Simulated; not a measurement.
**F-terminated C(111) slab, 1 bilayer: phonon inputs changed**

Wanted: the effect of changed and faulty phonon settings on F-terminated C(111) slab, 1 bilayer.

Calculated with an electronic-structure code; DFT PBE, scalar-relativistic, plane waves, PAW.

## Step 1: Set-up

The cell holds 4 atoms: 2 C and 2 F. Its edges and angles: a = 2.606 Å, b = 2.606 Å, c = 30.351 Å, α = 90.0°, β = 90.0°, γ = 120.0°. Vacuum lies along c.

## Step 2: Zone-centre response

The cell comes from relaxations at this level that are not shown. The zone centre comes first: it holds the modes that light can see, as far as symmetry allows. The response to a homogeneous field gives the Born charges and the dielectric tensor.

File input.yaml:

```yaml
crystal:
  lattice:
    - [2.6061419076, 2.9803e-06, 0.0]
    - [-1.3030735348, 2.2569836076, 0.0]
    - [0.0, 0.0, 30.3505438204]
  atoms:
    - { symbol: C, position: [0.0, 0.0, 0.26000765] }
    - { symbol: C, position: [0.3333333333, 0.6666666667, 0.2762361187] }
    - { symbol: F, position: [0.0, 0.0, 0.2148061178] }
    - { symbol: F, position: [0.3333333333, 0.6666666667, 0.3214376509] }
  periodic: [true, true, false]
kpoints:
  mp_grid: { grid: [12, 12, 1] }
hamiltonian:
  xc: pbe
scf:
  occupations: { method: fixed }
output:
  eigenvalues: true
phonons:
  method: dfpt
  dielectric: true
```

The run is started by

```sh
$ dft run input.yaml --threads 8 --pin off --max-ram 14336MiB --backend cpu --events-out ev --progress --plain --runs-dir out
```

Numbers of over 12 decimals in the logs are rounded to 6 here.

Log:

```text
Warning: phonons.dielectric: true without phonons.rigid_motions: the static dielectric tensor ε⁰ will be withheld (ε∞, Z* and the rows of modes are given); for a crystal or a slab, whose only rigid motions are the translations, set phonons.rigid_motions: translations
Warning: crystal.symmetry: narrowed to the stabiliser of the run's FFT grids — unitary ops 12 → 6. A phonons.method: dfpt run fills in the rows of the dynamical matrix that it does not solve by its symmetry operations, which is exact only for operations that map its FFT grids onto themselves: filled in by any other, the frequencies could depend on the order in which like atoms are typed, or, by more than the grids' own error, on where the crystal sits among the grids' points. Excluded: 6 operations. The run can therefore solve more perturbations, solve them on more k-points, or both, and cost more. [rest of the remark cut]
Engine: dft, aarch64-unknown-linux-gnu
Pseudopotentials: kind: paw
Pseudopotential: C, paw, valence charge 4, recommended cutoff 420 eV (normal), C.paw
Pseudopotential: F, paw, valence charge 7, recommended cutoff 420 eV (normal), F.paw
Functional definition: PBE
  parameter kappa = 0.804
  parameter beta = 0.066725
  exchange = pbe_x(kappa = kappa, mu = beta*pi^2/3)
  correlation = pbe_c(beta = beta)
Crystal: 4 atoms, lattice volume = 178.523 Å³
Basis set: ecut = 420 eV, 3575 PW (Γ), exchange–correlation on 36×36×432 points (8 copies of the dense FFT grid, shifted against one another)
Bands: 15, of which v1, the nominal top of the filled ones, is band 11 counted from 1 (10 counted from 0)
Symmetry: 12 space group operations
k-points: 43 of 144 (irreducible under 2 space group operations, time reversal used)
Non-local potential: C, projectors of the file, l = 0: 2, l = 1: 2, l = 2: 1
Non-local potential: F, projectors of the file, l = 0: 2, l = 1: 2, l = 2: 1
PAW form: soft (Blöchl's): semilocal exchange-correlation on the pseudo side does not see the compensation charge
PAW one-centre angular grid: C, 110 points (default); XC on 64 Gauss nodes
PAW one-centre angular grid: F, 110 points (default); XC on 64 Gauss nodes
Initial density: superposition of atomic densities (neutral atoms: chi_scale 0, normalization atom), corrected by the library's trained network
Initial wavefunctions: pseudopotential atomic-orbital guess
Functional: x = pbe(κ = 0.804, μ = 0.219515), c = pbe(β = 0.066725)
SCF iter   1: F=—  HF=-2116.315395 eV  |F-HF|=—  |Δ(HF+E_count)|=         —  Δρ=3.94e-3  dr2=1.04e-2  ethr=1.77e-3  ⟨swp⟩=7.6  Hψ=4285  notcnv=0  defer=79
preconditioner: auto → Resta (q_TF=auto, 1.925 Å⁻¹)  ε∞=1.5  [insulator: Δε(μ)=3.253 eV  Ē_g=18.323 eV  n_scr=18 (ndim 8)  ℏωp=13.0 eV  f_vac=0.798  ε∞_Penn≈1.5  vacuum switching on, ρ_ref=2.4e-2 e/Å³]
SCF iter   2: F=—  HF=-2116.314227 eV  |F-HF|=—  |Δ(HF+E_count)|=   1.17e-3  Δρ=1.62e-3  dr2=2.16e-3  ethr=4.73e-5  ⟨swp⟩=4.1  Hψ=1932  notcnv=0  defer=85
SCF iter   3: F=—  HF=-2116.314713 eV  |F-HF|=—  |Δ(HF+E_count)|=   4.85e-4  Δρ=8.39e-4  dr2=1.05e-3  ethr=9.81e-6  ⟨swp⟩=4.4  Hψ=1497  notcnv=0  defer=85
SCF iter   4: F=—  HF=-2116.314539 eV  |F-HF|=—  |Δ(HF+E_count)|=   1.74e-4  Δρ=1.20e-4  dr2=1.83e-5  ethr=4.76e-6  ⟨swp⟩=3.0  Hψ=1297  notcnv=0  defer=85
SCF iter   5: F=—  HF=-2116.314611 eV  |F-HF|=—  |Δ(HF+E_count)|=   7.17e-5  Δρ=3.36e-5  dr2=2.13e-6  ethr=8.31e-8  ⟨swp⟩=3.8  Hψ=1637  notcnv=0  defer=85
SCF iter   6: F=—  HF=-2116.314672 eV  |F-HF|=—  |Δ(HF+E_count)|=   6.07e-5  Δρ=1.72e-5  dr2=3.20e-7  ethr=9.70e-9  ⟨swp⟩=2.9  Hψ=1243  notcnv=0  defer=84
SCF iter   7: F=—  HF=-2116.314672 eV  |F-HF|=—  |Δ(HF+E_count)|=   3.15e-7  Δρ=1.11e-6  dr2=1.47e-9  ethr=1.45e-9  ⟨swp⟩=2.8  Hψ=1319  notcnv=0  defer=84
SCF iter   8: F=—  HF=-2116.314672 eV  |F-HF|=—  |Δ(HF+E_count)|=   4.95e-9  Δρ=5.63e-7  dr2=2.83e-10  ethr=6.67e-12  ⟨swp⟩=3.8  Hψ=1644  notcnv=0  defer=84
SCF iter   9: F=-2116.314672 eV  HF=-2116.314672 eV  |F-HF|=4.68e-11  |Δ(HF+E_count)|=  2.15e-10  Δρ=1.64e-7  dr2=3.01e-11  ethr=1.00e-12  ⟨swp⟩=21.2  Hψ=6183  notcnv=0
SCF 1 converged in 9 iterations: F = -2116.314672 eV  dr2 = 3.01e-11
  greatest PAW one-centre occupation: 0.934 electrons in one spin orbital (limit 2), on the F atom at site 3 (counted from 0), in its partial waves of l = 0
DFPT response loops at Γ: preconditioner auto → none (the input reference at scf.mixing.eps_inf says where Resta's filter doesn't serve); β = 0.50; Broyden in place of MSR1
SCF converged after 9 iterations
Free energy (F): -2116.314672 eV
Harris-Foulkes:  -2116.314672 eV  (|F-HF|=4.68e-11)
Internal energy: -2116.314672 eV  (E = F + TS)
E sigma→0 (E₀):  -2116.314672 eV
Fermi energy:    -7.703679 eV
--- Per-component energies (eV) ---
  E_band       = -381.961782
  E_kinetic    = 590.979777
  E_local      = -46142.716915  (includes V_loc(G=0)·N_el)
  E_nonlocal   = 199.441033
  E_hartree    = 22718.134931
  E_xc         = -253.944835
  E_vxc        = -321.499561  (∫ρ·V_xc dr)
  E_paw        = -598.677145  (= ΣΔE_a)
  E_vpaw       = -144.440308  (= ΣTr[D̂ρ^β])
  E_aug_tail   = 0.004131  (compensation charges beyond the density's cutoff)
  E_ewald      = 21370.464351
  E_smearing   = -0.000000  (= −TS)
  E_closure    = -0.000000  (closes the sum)
  Σ components = -2116.314672   (vs F -2116.314672, Δ=0.00e0)
--- Band table (eV; the first three rows and the last of 43) ---
  k-point 0: bands = [... 7 lower, -10.8193, -10.8193, -7.7037, -7.7037, -4.4946, -0.3387, -0.3387, -0.2916]
  k-point 1: bands = [... 7 lower, -10.9386, -10.8442, -8.1649, -7.8681, -4.1259, -0.3163 (-0.3165°), -0.0658, 0.0675]
  k-point 2: bands = [... 7 lower, -11.2547, -10.9208, -9.1340, -8.2298, -3.4381, -0.1982 (-0.1982°), 0.5027, 0.7442]
  k-point 42: bands = [... 7 lower, -12.3987, -11.6793, -10.9539, -10.1238, -0.2892, 2.1268, 3.2731, 3.3432]
  ° read free of the cell's end (the report's vacuum.weakly_bound_levels)
--- Phonons (Γ-DFPT): 8 representative perturbations + reference, on 43 of 144 k-points (Σ response iterations 37) ---
  ASR residual: 1.820e-4 → 0.000e0 eV/Å²; symmetrization residual: 1.106e-4 eV/Å²
  The last average, over the group as it would stand without the narrowing to the FFT grids, took up to 1.099e-6 eV/Å² of the zone centre's force constants
  ASR residual per site (eV/Å²): 7.79e-5 7.86e-5 1.81e-4 1.82e-4
  Γ frequencies (cm⁻¹): 0.00 0.00 0.00 255.30 255.30 318.02 318.02 673.65 1187.26 1187.26 1195.65 1296.71
  ε∞ (high-frequency dielectric tensor):
        1.399187     0.000000     0.000000
        0.000000     1.399187     0.000000
        0.000000     0.000000     1.113633
  α∞ (the layer's polarisability for a field applied outside it; Å, Gaussian; ε∞ is over the cell's 30.351 Å):
        0.964125     0.000000     0.000000
        0.000000     0.964125     0.000000
        0.000000     0.000000     0.274447
  ε⁰ (static dielectric tensor): not given — the deck does not say what the cell's rigid motions are, and on a molecule in a box or a wire the rigid rotations would enter the sum over the modes at Γ. For a crystal or a slab, whose only rigid motions are the translations, set phonons.rigid_motions: translations.
  Born effective charges Z* (e; rows j = field, columns β = displacement):
    site 0:
         0.28745    0.00000    0.00000
         0.00000    0.28745    0.00000
         0.00000    0.00000    0.32887
    site 1:
         0.28745    0.00000    0.00000
         0.00000    0.28745    0.00000
         0.00000    0.00000    0.32887
    site 2:
        -0.28745   -0.00000   -0.00000
        -0.00000   -0.28745   -0.00000
        -0.00000   -0.00000   -0.32887
    site 3:
        -0.28745   -0.00000   -0.00000
        -0.00000   -0.28745   -0.00000
        -0.00000   -0.00000   -0.32887
  Z* charge neutrality: 4.777e-5 e pre-enforcement
  k-mesh period / interband length: 31.3 Å / 1.49 Å = 20.94 at k = (0.0000, 0.0000, 0.0000), direct gap 3.209 eV — 14 or more, which is no proof of convergence; an axis of the mesh has one division: compare the results on two meshes, or along an axis of vacuum in a longer cell
  optical modes at Γ without the LO–TO term, one row a degenerate level:
      ω (cm⁻¹)  modes    IR ((D/Å)²/amu)
        255.30      2             0.0000
        318.02      2             1.0362
        673.65      1             0.0000
       1187.26      2             0.0000
       1195.65      1             0.6782
       1296.71      1             0.0000
```

The job ended after 18 s (8 threads of Arm Neoverse V2, shared host; peak memory 0.86 GiB; 2.1 min of CPU time).

In the SCF lines HF is the Harris–Foulkes energy and dr2 the Hartree energy of the density residual, in eV; the loop may stop once dr2 is under the threshold and the program's other checks hold. Hψ counts applications of the Hamiltonian.

Numbers from this step:

| Item | Value |
| --- | --- |
| gap on the k-mesh | 3.209 eV |
| sum-rule residual before enforcement | 1.82e-4 eV/Å² |
| miss of the charge sum rule | 4.78e-5 e |
| point group | -3m |
| area per atom | 1.471 Å² |
| highest optical mode at the zone centre (no LO-TO term) | 1297 cm⁻¹ |
| lowest optical zone-centre mode | 255.3 cm⁻¹ |
| largest Born charge (third of the trace) | 0.3012 e |

Without the LO-TO term. Patterns of degenerate modes are one choice out of their space. The modes at Γ (shares of kinetic energy by element, %):

| mode | frequency (cm⁻¹) | symmetry | C % | F % |
| --- | --- | --- | --- | --- |
| 1 | 0.0 | acoustic | 39 | 61 |
| 2 | 0.0 | acoustic | 39 | 61 |
| 3 | 0.0 | acoustic | 39 | 61 |
| 4 | 255.3 | Eg | 1 | 99 |
| 5 | 255.3 | Eg | 1 | 99 |
| 6 | 318.0 | Eu | 61 | 39 |
| 7 | 318.0 | Eu | 61 | 39 |
| 8 | 673.6 | A1g | 8 | 92 |
| 9 | 1187.3 | Eg | 99 | 1 |
| 10 | 1187.3 | Eg | 99 | 1 |
| 11 | 1195.7 | A2u | 61 | 39 |
| 12 | 1296.7 | A1g | 92 | 8 |

Displacements in mode 4 (255.3 cm⁻¹), the largest set to 1:
```
C1  -0.12  0.03  0.00
C2   0.12 -0.03  0.00
F3  -1.00  0.21  0.00
F4   1.00 -0.21  0.00
```

Displacements in mode 12 (1296.7 cm⁻¹), the largest set to 1:
```
C1   0.00  0.00 -1.00
C2   0.00  0.00  1.00
F3   0.00  0.00  0.23
F4   0.00  0.00 -0.23
```

Before it was imposed, the acoustic sum rule was missed by 1.8e-4 eV/Å² and the charge sum rule by 4.8e-5 e. Small misses are needed for a sound result but don't prove that mesh and cutoff are converged. The lowest optical mode is real, 255 cm⁻¹.

## Step 3: The dispersion

Stability and thermal properties need the whole zone. Linear response on a 6×6×1 q mesh gives force constants as far as a supercell of that size would, and the tensors from the zone-centre run are typed in so that the long-range dipole term is interpolated apart.

input.yaml, the sections that differ from step 2:

```yaml
phonons:
  method: dfpt
  qmesh: [6, 6, 1]
  temperatures: { t_max: 1000, t_step: 50 }
  qpath:
    path:
      - [0.0, 0.0, 0.0]
      - [0.5, 0.0, 0.0]
      - [0.33333333, 0.33333333, 0.0]
      - [0.0, 0.0, 0.0]
    npoints: 10
  isolated: true
  non_analytic_term:
    high_frequency_dielectric_tensor: [[1.3992, 0.0, 0.0], [0.0, 1.3992, 0.0], [0.0, 0.0, 1.1136]]
    born_effective_charges:
      - { species: C, tensor: [[0.2874, 0.0, 0.0], [0.0, 0.2874, 0.0], [0.0, 0.0, 0.3289]] }
      - { species: C, tensor: [[0.2874, 0.0, 0.0], [0.0, 0.2874, 0.0], [0.0, 0.0, 0.3289]] }
      - { species: F, tensor: [[-0.2874, 0.0, 0.0], [0.0, -0.2874, 0.0], [0.0, 0.0, -0.3289]] }
      - { species: F, tensor: [[-0.2874, 0.0, 0.0], [0.0, -0.2874, 0.0], [0.0, 0.0, -0.3289]] }
    source: "zone-centre run at this cell"
# crystal, kpoints, hamiltonian, scf, output: as in step 2
```

Log:

```text
Warning: phonons: the dynamical matrix that this run interpolates holds no multipole term above the dipole-dipole one, and a site of this crystal is no centre of inversion, so its interpolated transverse optical and acoustic branches and sound speeds can stay off near Gamma, and the density of states and the thermodynamics with them. What a run solves at a wave vector of phonons.qpoints, Gamma apart, where the deck admits one, is free of this, and under fd what a larger phonons.supercell samples
[...]
Crystal: 4 atoms, lattice volume = 178.523 Å³
Basis set: ecut = 420 eV, 3575 PW (Γ), exchange–correlation on 36×36×432 points (8 copies of the dense FFT grid, shifted against one another)
Bands: 15, of which v1, the nominal top of the filled ones, is band 11 counted from 1 (10 counted from 0)
Symmetry: 12 space group operations
k-points: 19 of 144 (irreducible under 6 space group operations, time reversal used)
[...]
SCF iter   1: F=—  HF=-2116.315328 eV  |F-HF|=—  |Δ(HF+E_count)|=         —  Δρ=3.95e-3  dr2=1.04e-2  ethr=1.77e-3  ⟨swp⟩=7.5  Hψ=1885  notcnv=0  defer=34
[...]
SCF iter  10: F=-2116.314672 eV  HF=-2116.314672 eV  |F-HF|=1.82e-11  |Δ(HF+E_count)|=  2.32e-11  Δρ=7.64e-9  dr2=1.56e-13  ethr=1.00e-12  ⟨swp⟩=20.6  Hψ=2596  notcnv=0
SCF 1 converged in 10 iterations: F = -2116.314672 eV  dr2 = 1.56e-13
[...]
NSCF: frozen V_eff on 19 k-points
[...]
DFPT response loops at q = (0, 0, 0) (fractional): preconditioner auto → none (the input reference at scf.mixing.eps_inf says where Resta's filter doesn't serve); β = 0.50; Broyden in place of MSR1
[...]
SCF converged after 10 iterations
Free energy (F): -2116.314672 eV
[...]
Internal energy: -2116.314672 eV  (E = F + TS)
E sigma→0 (E₀):  -2116.314672 eV
Fermi energy:    -7.703681 eV
[...]
--- Band table (eV; the first three rows and the last of 19) ---
  k-point 0: bands = [... 7 lower, -10.8193, -10.8193, -7.7037, -7.7037, -4.4946, -0.3387, -0.3387, -0.2916]
  k-point 1: bands = [... 7 lower, -10.9386, -10.8442, -8.1649, -7.8681, -4.1260, -0.3163 (-0.3165°), -0.0658, 0.0675]
  k-point 2: bands = [... 7 lower, -11.2547, -10.9208, -9.1340, -8.2298, -3.4381, -0.1982 (-0.1982°), 0.5027, 0.7443]
  k-point 18: bands = [... 7 lower, -12.7233, -11.3562, -11.3562, -10.6777, 1.2413, 1.2413, 3.2600, 4.6926]
  ° read free of the cell's end (the report's vacuum.weakly_bound_levels)
--- Phonons (Γ-DFPT): 8 representative perturbations + reference (Σ response iterations 36) ---
  ASR residual: 9.352e-6 → 0.000e0 eV/Å²; symmetrization residual: 4.464e-6 eV/Å²
[...]
ASR residual per site (eV/Å²): 6.29e-6 5.66e-6 7.63e-6 9.35e-6
[...]
--- Phonons (arbitrary-q DFPT): 7 irreducible q on the 6×6×1 mesh ---
  q = [0.0000, 0.0000, 0.0000] (star 1, of the zone-centre solve; hermiticity 1.64e-7, symmetrization 3.42e-8, taken by the last average 9.64e-9): -0.00 -0.00 0.00 255.30 255.30 318.03 318.03 673.65 1187.25 1187.25 1195.65 1296.71
  q = [0.0000, 0.1667, 0.0000] (star 6, 12 solved perturbations in 1464 linear systems a pass and spin channel, the states on 144 of 144 k-point pairs; hermiticity 9.54e-8, symmetrization 2.69e-8, taken by the last average 3.32e-8): 75.33 146.28 210.58 261.75 316.89 417.32 522.62 658.80 1146.18 1146.88 1186.46 1233.07
[...]
q = [0.1667, 0.3333, 0.0000] (star 12, 12 solved perturbations on 144 of 144 k-point pairs: no pair is spared here; hermiticity 9.48e-8, symmetrization 0.00e0, taken by the last average 1.83e-8): 226.90 253.01 297.11 333.63 446.99 565.33 720.44 905.95 1063.44 1082.20 1091.90 1117.65
[...]
sum rule: each row above includes the acoustic sum rule's correction from the zone centre's row sums; it moved no ω² by more than (0.38 cm⁻¹)²
  mesh force constants: q→R imaginary residual 2.00e-18; ASR residual 9.352e-6 → 0.000e0 eV/Å²; symmetrization residual 2.132e-14 eV/Å²
  interpolated dispersion: 31 rows × 12 modes
  density of states and harmonic sums: on the 30×30×1 q-mesh, interpolated from the force constants of a 6×6×1 supercell (with the dipole–dipole term of supplied tensors)
  largest difference from the sums on the solved wave vectors: F 2.17e-2 eV, S 2.86e-5 and C_V 6.90e-6 eV/K
  zero-point energy: 0.486648 eV/cell   skipped modes (ω ≤ 0): 3   left out of the sums: 2.78e-4 of the cell's modes: C_V's classical limit lies that fraction below 3 k_B per atom; for a crystal, a wire or a layer, F and S can be off by more, and a phonons.interpolated_qmesh denser along its periods is the remedy for the sampling
```

It took 3.9 min on 8 threads; peak memory 1.2 GiB.

Numbers from this step:

```
sum-rule residual before enforcement                    : 9.35e-6 eV/Å²
lowest frequency on the path                            : 0 cm⁻¹
highest frequency on the path or at a solved wavevector : 1297 cm⁻¹
mean frequency                                          : 654.3 cm⁻¹
lowest mode on the q mesh (acoustic modes at Γ apart)   : 75.33 cm⁻¹
zero-point energy per atom                              : 121.7 meV
heat capacity at 300 K                                  : 12.96 J/(mol atoms K)
vibrational entropy at 300 K                            : 10.67 J/(mol atoms K)
```

Frequencies (cm⁻¹) solved at each irreducible wavevector; negative means imaginary. Frequencies by wavevector, by row:

| q in reciprocal lattice units | star | mode 1 | mode 2 | mode 3 | mode 4 | mode 10 | mode 11 | mode 12 |
| --- | --- | --- | --- | --- | --- | --- | --- | --- |
| 0 0 0 | 1 | 0 | 0 | 0 | 255.3 | 1187 | 1196 | 1297 |
| 0 0.1667 0 | 6 | 75.3 | 146.3 | 210.6 | 261.8 | 1147 | 1186 | 1233 |
| 0 0.3333 0 | 6 | 196.7 | 200.3 | 282.2 | 298.2 | 1099 | 1134 | 1187 |
| 0 -0.5 0 | 3 | 216 | 262.5 | 292.3 | 319.7 | 1089 | 1095 | 1147 |
| 0.1667 0.1667 0 | 6 | 155.2 | 214.1 | 257.1 | 301.5 | 1107 | 1164 | 1166 |
| 0.1667 0.3333 0 | 12 | 226.9 | 253 | 297.1 | 333.6 | 1082 | 1092 | 1118 |
| 0.3333 0.3333 0 | 2 | 263.2 | 263.2 | 299.6 | 355.8 | 1079 | 1086 | 1086 |

Symmetry leaves 7 wavevectors to solve. The lowest mode among them, the acoustic zeros apart, lies at q = (0, 0.167, 0) and is real, 75.3 cm⁻¹.

[end of part 1 of 2]

[Logs are printed without paths, hosts, clocks, repeated set-up lines and the standing remarks that a program may print on its own settings, such as how far it seeks lower states.]

[Hosts, paths, dates, database ids (printed as entryN), source tags and the programs' standing remarks are cut or masked in the printed files.]
